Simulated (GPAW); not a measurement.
# P K ELNES/XANES of zinc-blende (GaP)₁₋ₓ(InP)ₓ at x = 0.5 from DFT

What does the P K edge look like in zinc-blende (GaP)₁₋ₓ(InP)ₓ at x = 0.5?

Method: X-ray absorption from dipole matrix elements to empty bands, plane-wave PAW LDA, in GPAW 26.7.0.

**1. Starting point**

The cell holds 16 atoms: 4 In, 8 P and 4 Ga. Cell: a = 8.004 Å, b = 8.004 Å, c = 8.004 Å, α = 60.0°, β = 60.0°, γ = 60.0°. 16-atom zinc-blende cell, 4 of 8 Ga sites taken by In at random, lattice constants typed for the ends and interpolated (Vegard).

**2. Relaxation**

The cell was built by hand, so its atoms are relaxed first: near-edge features follow bond lengths closely.

Input file relax.py:

```python
import numpy as np
from ase import Atoms
from ase.parallel import parprint, paropen
from gpaw import GPAW, PW, FermiDirac, Mixer, MixerDif, setup_paths
from ase.optimize import BFGS

atoms = Atoms('InPGaPGaPInPGaPGaPInPInP',
    cell=[[0, 5.66, 5.66],
     [5.66, 0, 5.66],
     [5.66, 5.66, 0]],
    scaled_positions=[[0.999144, 0.001706, 0.003795],
     [0.122967, 0.125653, 0.123665],
     [0.000122, 0.999422, 0.501227],
     [0.123946, 0.126638, 0.624855],
     [0.998509, 0.502298, 0.99784],
     [0.128323, 0.626572, 0.1256],
     [0.001487, 0.503875, 0.497236],
     [0.124715, 0.62655, 0.625281],
     [0.500475, 0.999952, 0.00218],
     [0.626811, 0.124381, 0.123496],
     [0.501587, 0.00127, 0.500258],
     [0.622362, 0.123841, 0.622578],
     [0.501705, 0.501292, 0.998107],
     [0.62352, 0.622183, 0.123745],
     [0.500553, 0.500198, 0.498051],
     [0.623787, 0.627248, 0.629338]],
    pbc=True)
atoms.calc = GPAW(legacy_gpaw=True, mode=PW(400, force_complex_dtype=True), xc='LDA', setups={},
    kpts={'size': (3, 3, 3), 'gamma': True}, occupations=FermiDirac(0.08),
    charge=0, mixer=Mixer(0.1, 5, 50), maxiter=150,
    convergence={'density': 0.0001, 'eigenstates': 1e-6}, txt='relax.txt')
steps = []
opt = BFGS(atoms, logfile='-')
opt.attach(lambda: steps.append([atoms.get_potential_energy(), float(np.linalg.norm(atoms.get_forces(), axis=1).max())]))
done = opt.run(fmax=0.05, steps=30)
out = dict(done=bool(done), steps=steps, frac=atoms.get_scaled_positions().tolist())
import json
with paropen('out.json', 'w') as f:
    json.dump(out, f)
```

Command:

```bash
$ OMP_NUM_THREADS=1 mpirun -n 4 gpaw python relax.py
```

Numbers of over 12 decimals in the logs are rounded to 6 here.

Log:

```text
Input parameters:
  convergence: {density: 0.0001,
                eigenstates: 1e-06}
  kpts: {gamma: True,
         size: (3, 3, 3)}
  maxiter: 150
  mixer: {backend: pulay,
          beta: 0.1,
          method: separate,
          nmaxold: 5,
          weight: 50}
  mode: {ecut: 400.0,
         force_complex_dtype: True,
         name: pw}
  occupations: {fixmagmom: False,
                name: fermi-dirac,
[...]
Forces in eV/Ang:
[...]
14 In   -0.00454   -0.00906   -0.00900
 15 P    -0.01254   -0.00349   -0.01222
Step     Time          Energy          fmax
BFGS:    0 02:05:26      -79.296946        1.813609
BFGS:    1 02:06:20      -79.533829        1.425806
BFGS:    2 02:07:26      -79.949139        0.226947
BFGS:    3 02:08:08      -79.953820        0.185037
BFGS:    4 02:08:51      -79.958309        0.080689
BFGS:    5 02:09:39      -79.959536        0.044565
[key lines of the parts left out:]
Converged after 8 iterations.
Dipole moment: (-25.651112, -23.553387, -25.843987) |e|*Ang
Free energy:    -79.959536
Fermi level: 5.14763
```

Run time: 5.9 min. Hardware: 4 MPI ranks of Arm Neoverse N1, shared host; peak memory 0.35 GiB; 24 min of CPU time.

In 5 steps the energy fell by 663 meV (energies extrapolated to zero smearing) and the largest force to 0.045 eV/Å. Atom 14 (P; the text counts from 1, the script from 0) is among those that moved most, by 0.13 Å.

**3. The field without a hole**

The ground state comes first: it tells whether the system has a gap, which decides how the excited electron is treated.

Input file scf.py:

```python
import numpy as np
from ase import Atoms
from ase.parallel import parprint, paropen
from gpaw import GPAW, PW, FermiDirac, Mixer, MixerDif, setup_paths
from gpaw.test import gen
setup_paths.insert(0, '.')
gen('P', name='nch1s', xcname='LDA', corehole=(1, 0, 0), write_xml=True)
from gpaw.mpi import world
world.barrier()

atoms = Atoms('InPGaPGaPInPGaPGaPInPInP',
    cell=[[0, 5.66, 5.66],
     [5.66, 0, 5.66],
     [5.66, 5.66, 0]],
    scaled_positions=[[0.0002499, 0.0017467, 0.0000484],
     [0.1291404, 0.1310231, 0.1297558],
     [0.9995827, 0.0009202, 0.5006734],
     [0.1333683, 0.1175627, 0.6158128],
     [0.9996619, 0.5021678, 0.999583],
     [0.1207348, 0.6210619, 0.1195386],
     [0.0007764, 0.5014983, 0.4996853],
     [0.1164723, 0.6352921, 0.6340759],
     [0.4999755, 0.9996421, 0.0003872],
     [0.6159686, 0.1153334, 0.1342301],
     [0.4986573, 0.0009469, 0.4995353],
     [0.6287406, 0.1121951, 0.6295035],
     [0.5011259, 0.4990516, 0.9995351],
     [0.6342282, 0.6341222, 0.1155665],
     [0.5007901, 0.4997942, 0.4998184],
     [0.6205695, 0.6407608, 0.6194816]],
    pbc=True)
atoms.calc = calc = GPAW(legacy_gpaw=True, mode=PW(400, force_complex_dtype=True), xc='LDA', setups={3: 'nch1s'},
    kpts={'size': (4, 4, 4), 'gamma': True}, occupations=FermiDirac(0.05),
    charge=0, mixer=Mixer(0.1, 5, 50), maxiter=150,
    convergence={'density': 0.0001, 'eigenstates': 1e-6}, txt='scf.txt')
energy = atoms.get_potential_energy() + calc.get_reference_energy()
ef = calc.get_fermi_level()
out = dict(energy=energy, fermi=ef, forces=atoms.get_forces().tolist())
parprint(f'all-electron energy {energy:.4f} eV, Fermi level {ef:.4f} eV')
ev = np.array([[calc.get_eigenvalues(k, s) for k in range(len(calc.get_ibz_k_points()))] for s in range(calc.get_number_of_spins())])
out['homo'], out['lumo'], out['counts'] = ev[ev < ef].max(), ev[ev > ef].min(), sorted(set((ev < ef).sum((0, 2)).tolist()))
out['filled'] = (ev[:, 0] < ef).sum(1).tolist()
import json
with paropen('out.json', 'w') as f:
    json.dump(out, f)
```

Command:

```bash
$ OMP_NUM_THREADS=1 mpirun -n 4 gpaw python scf.py
```

Log:

```text
Input parameters:
  convergence: {density: 0.0001,
                eigenstates: 1e-06}
  kpts: {gamma: True,
         size: (4, 4, 4)}
  maxiter: 150
  mixer: {backend: pulay,
          beta: 0.1,
          method: separate,
          nmaxold: 5,
          weight: 50}
  mode: {ecut: 400.0,
         force_complex_dtype: True,
         name: pw}
  occupations: {fixmagmom: False,
                name: fermi-dirac,
                width: 0.05}
  setups: {3: nch1s}

Initialize ...

[... PAW data sets ...]

Reference energy: -924750.232560  # eV

Spin-paired calculation

[... convergence settings ...]
Symmetries present (total): 1
  [... symmetry matrices ...]

64 k-points: 4 x 4 x 4 Monkhorst-Pack grid + [1/8,1/8,1/8]
36 k-points in the irreducible part of the Brillouin zone
       k-points in crystal coordinates                weights
   0:     0.00000000    0.00000000    0.00000000          1/64
   1:     0.00000000    0.00000000    0.25000000          2/64
   2:     0.00000000    0.00000000    0.50000000          1/64
   3:     0.00000000    0.25000000   -0.25000000          2/64
   4:     0.00000000    0.25000000    0.00000000          2/64
   5:     0.00000000    0.25000000    0.25000000          2/64
   6:     0.00000000    0.25000000    0.50000000          2/64
   7:     0.00000000    0.50000000    0.00000000          1/64
   8:     0.00000000    0.50000000    0.25000000          2/64
   9:     0.00000000    0.50000000    0.50000000          1/64
          ...
  35:     0.50000000    0.50000000    0.50000000          1/64

Wave functions: Plane wave expansion
  Cutoff energy: 400.000 eV
  Number of coefficients (min, max): 6526, 6620
  Pulay-stress correction: 0.000000 eV/Ang^3 (de/decut=0.000000)
  Using FFTW library
  Wavefunction extrapolation:
    Improved wavefunction reuse through dual PAW basis

Occupation numbers: Fermi-Dirac:
  width: 0.0500  # eV

Eigensolver
   Davidson(niter=2)

Densities:
  Coarse grid: 40*40*40 grid
  Fine grid: 80*80*80 grid
  Total Charge: 0.000000

Density mixing:
  Method: separate
  Backend: pulay
  Linear mixing parameter: 0.1
  old densities: 5
  Width of damping distribution: 1.1
  Damping of long wavelength oscillations: 50

[... Hamiltonian set-up ...]
Number of atoms: 16
Number of atomic orbitals: 84
Number of bands in calculation: 67
Number of valence electrons: 104
Bands to converge: occupied

... initialized

Initializing position-dependent things.

Density initialized from atomic densities
Creating initial wave functions:
  67 bands from LCAO basis set

                                   Ga

                             P
                   GP  Ga        In
                        In
                      P

             P             P
                 Ga
                  P    In
                    P

            P

       In

Atomic positions and initial magnetic moments

Positions:
   0 In     0.010160    0.001688    0.011301    ( 0.0000,  0.0000,  0.0000)
   1 P      1.476009    1.465352    1.472525    ( 0.0000,  0.0000,  0.0000)
   2 Ga     2.839020    8.491450    5.662846    ( 0.0000,  0.0000,  0.0000)
   3 P      4.150905    4.240365    1.420269    ( 0.0000,  0.0000,  0.0000)
   4 Ga     8.499910   11.315726    8.500356    ( 0.0000,  0.0000,  0.0000)
   5 P      4.191799    1.359947    4.198569    ( 0.0000,  0.0000,  0.0000)
   6 In     5.666699    2.832613    2.842875    ( 0.0000,  0.0000,  0.0000)
[...]
13 P      4.243238    4.243838    7.178863    ( 0.0000,  0.0000,  0.0000)
  14 In     5.657807    5.663444    5.663307    ( 0.0000,  0.0000,  0.0000)
  15 P      7.132972    7.018689    7.139129    ( 0.0000,  0.0000,  0.0000)

Unit cell:
           periodic     x           y           z      points  spacing
  1. axis:    yes    0.000000    5.660000    5.660000    40     0.1634
  2. axis:    yes    5.660000    0.000000    5.660000    40     0.1634
  3. axis:    yes    5.660000    5.660000    0.000000    40     0.1634

  Lengths:   8.004449   8.004449   8.004449
  Angles:   60.000000  60.000000  60.000000

Effective grid spacing dv^(1/3) = 0.1783

iter:   1   -82.380049
iter:   2   -81.579487   -1.63  -1.01
iter:   3   -80.216975   -1.47  -1.08
iter:   4   -80.135043   -2.93  -1.46
iter:   5   -80.118731   -2.53  -1.57
iter:   6   -80.099130c  -2.65  -2.13
iter:   7   -80.070245c  -3.53  -2.14
iter:   8   -80.069431c  -4.46  -2.64
iter:   9   -80.069519c  -4.56  -2.79
iter:  10   -80.068878c  -4.73  -2.98
iter:  11   -80.068804c  -6.07c -3.33
iter:  12   -80.068836c  -5.62  -3.60
iter:  13   -80.068774c  -6.02c -3.52
iter:  14   -80.068771c  -7.09c -3.97
iter:  15   -80.068771c  -7.49c -4.15c

Converged after 15 iterations.

Dipole moment: (-25.679059, -23.582278, -25.871864) |e|*Ang

Energy contributions relative to reference atoms: (reference = -924750.232560)

Kinetic:       +167.360997
Potential:     -151.577488
External:        +0.000000
XC:             -97.045418
Entropy (-ST):   -0.000034
Local:           +1.193155
SIC:             +0.000000
--------------------------
Free energy:    -80.068788
Extrapolated:   -80.068771

Showing only first 2 kpts
 Kpt  Band  Eigenvalues  Occupancy
  0    50      4.73778    1.99916
  0    51      4.75071    1.99891
  0    52      5.45891    0.00258
  0    53      5.82315    0.00000

  1    50      4.51093    1.99999
  1    51      4.54718    1.99998
  1    52      6.09168    0.00000
  1    53      6.31829    0.00000

Fermi level: 5.12633

Gap: 0.708 eV
Transition (v -> c):
  (s=0, k=0, n=51, [0.00, 0.00, 0.00]) -> (s=0, k=0, n=52, [0.00, 0.00, 0.00])
No difference between direct/indirect transitions

Forces in eV/Ang:
  0 In    0.01493    0.00599    0.01128
  1 P    -0.02850   -0.01998   -0.02527
  2 Ga   -0.00955   -0.01285    0.00174
  3 P     0.01085    0.00746   -0.00934
  4 Ga   -0.03494   -0.00595   -0.03168
  5 P     0.02192    0.00796    0.02310
  6 In   -0.00067    0.02017   -0.00089
[...]
13 P     0.00674   -0.00070   -0.01255
 14 In   -0.01153   -0.01226   -0.01732
 15 P    -0.01255    0.00386   -0.01830
Scalar-relativistic atomic LDA calculation for P (Phosphorus, Z=15)
Core hole in 1s state (1s occupation: 2.0)
450 radial gridpoints.
|------------------------------------------------|
|------------------------------------------------|
[... the atom generator's iteration count ...]

Energy contributions:
-------------------------
Kinetic:     +341.479749
XC:           -21.839194
Potential:   -660.402537
-------------------------
Total:       -340.761981

state      eigenvalue         ekin         rmax
-----------------------------------------------
1s^2.0 :   -76.281580   106.327718        0.068
2s^2.0 :    -6.362337    15.621703        0.420
2p^6.0 :    -4.575935    14.804944        0.354
3s^2.0 :    -0.515028     2.181743        1.565
3p^3.0 :    -0.205646     1.462587        1.827
-----------------------------------------------
(units: Bohr and Hartree)

Generating PAW setup
Kinetic energy of the core from tauc = 333.550059
Cutoffs:
rc(s)=1.800
rc(p)=1.800
rc(d)=1.800
rc(vbar)=1.620
rc(comp)=1.800
rc(nct)=1.800

Kinetic energy of the core states: 332.728503
Charge: 0.0
Core electrons: 10.0
Valence electrons: 5.0
Pseudo-core charge: 0.181656
Shape function alpha=3.086
Pseudo-electron charge 5.454854
state    eigenvalue         norm
--------------------------------
3s(2) :    -0.515028     1.126397
*s    :     0.484972
3p(3) :    -0.205646     1.006802
*p    :     0.794354
*d    :     0.000000
--------------------------------

Diagonalizing with gridspacing h=0.050

state   all-electron     PAW
-------------------------------
3s:      -0.515028    -0.515337
3p:      -0.205646    -0.205904
*d:                    0.038554
*f:                    0.072541
-------------------------------
all-electron energy -924830.3013 eV, Fermi level 5.1263 eV
```

Elapsed: 3.5 min, on 4 MPI ranks; peak memory 0.41 GiB; 14 min of CPU time.

The mesh shows a gap of 0.71 eV. The excited electron is kept all the same, so that all members of the series, with or without a gap, are treated alike.

**4. Reference energy of the cell**

The photon energy needs a difference of total energies, so the cell and mesh of the coming hole run are first run without a hole.

scf.py: that of step 3 with these lines changed.

```diff
@@ -32,3 +32,3 @@
 atoms.calc = calc = GPAW(legacy_gpaw=True, mode=PW(400, force_complex_dtype=True), xc='LDA', setups={3: 'nch1s'},
-    kpts={'size': (4, 4, 4), 'gamma': True}, occupations=FermiDirac(0.05),
+    kpts={'size': (3, 3, 3), 'gamma': True}, occupations=FermiDirac(0.02),
     charge=0, mixer=Mixer(0.1, 5, 50), maxiter=150,
```

Log:

```text
Input parameters:
  convergence: {density: 0.0001,
                eigenstates: 1e-06}
  kpts: {gamma: True,
         size: (3, 3, 3)}
  maxiter: 150
  mixer: {backend: pulay,
          beta: 0.1,
          method: separate,
          nmaxold: 5,
          weight: 50}
  mode: {ecut: 400.0,
         force_complex_dtype: True,
         name: pw}
  occupations: {fixmagmom: False,
                name: fermi-dirac,
[...]
3s(2) :    -0.515028     1.126397
*s    :     0.484972
3p(3) :    -0.205646     1.006802
*p    :     0.794354
*d    :     0.000000
--------------------------------

Diagonalizing with gridspacing h=0.050

state   all-electron     PAW
-------------------------------
3s:      -0.515028    -0.515337
3p:      -0.205646    -0.205904
*d:                    0.038554
*f:                    0.072541
-------------------------------
all-electron energy -924830.1919 eV, Fermi level 5.1135 eV
[key lines of the parts left out:]
Converged after 15 iterations.
Dipole moment: (-25.648833, -23.550983, -25.841574) |e|*Ang
Free energy:    -79.959322
Fermi level: 5.11355
```

The job ended after 97 s (4 MPI ranks; peak memory 0.34 GiB; 6.4 min of CPU time).

Reference energy: -924830.192 eV with the cores included.

(Part 1 of 3 ends here.)

[Banner, clock and machine lines of the logs are left out without a mark of their own.]

[Logs are printed without paths, hosts, clocks, repeated set-up lines and the standing remarks that a program may print on its own settings, such as how far it seeks lower states.]

[Hosts, paths, dates, database ids (printed as entryN), source tags and the programs' standing remarks are cut or masked in the printed files.]

[Lists of maxima count a maximum above −3 eV only where it reaches 4 % of the highest in the window and stands out from its surroundings by 2 % of it (1.5 % where it reaches 55 %); shoulders and weaker maxima are passed over, and of the rest the first, up to two pre-edge ones and the few strongest are named.]
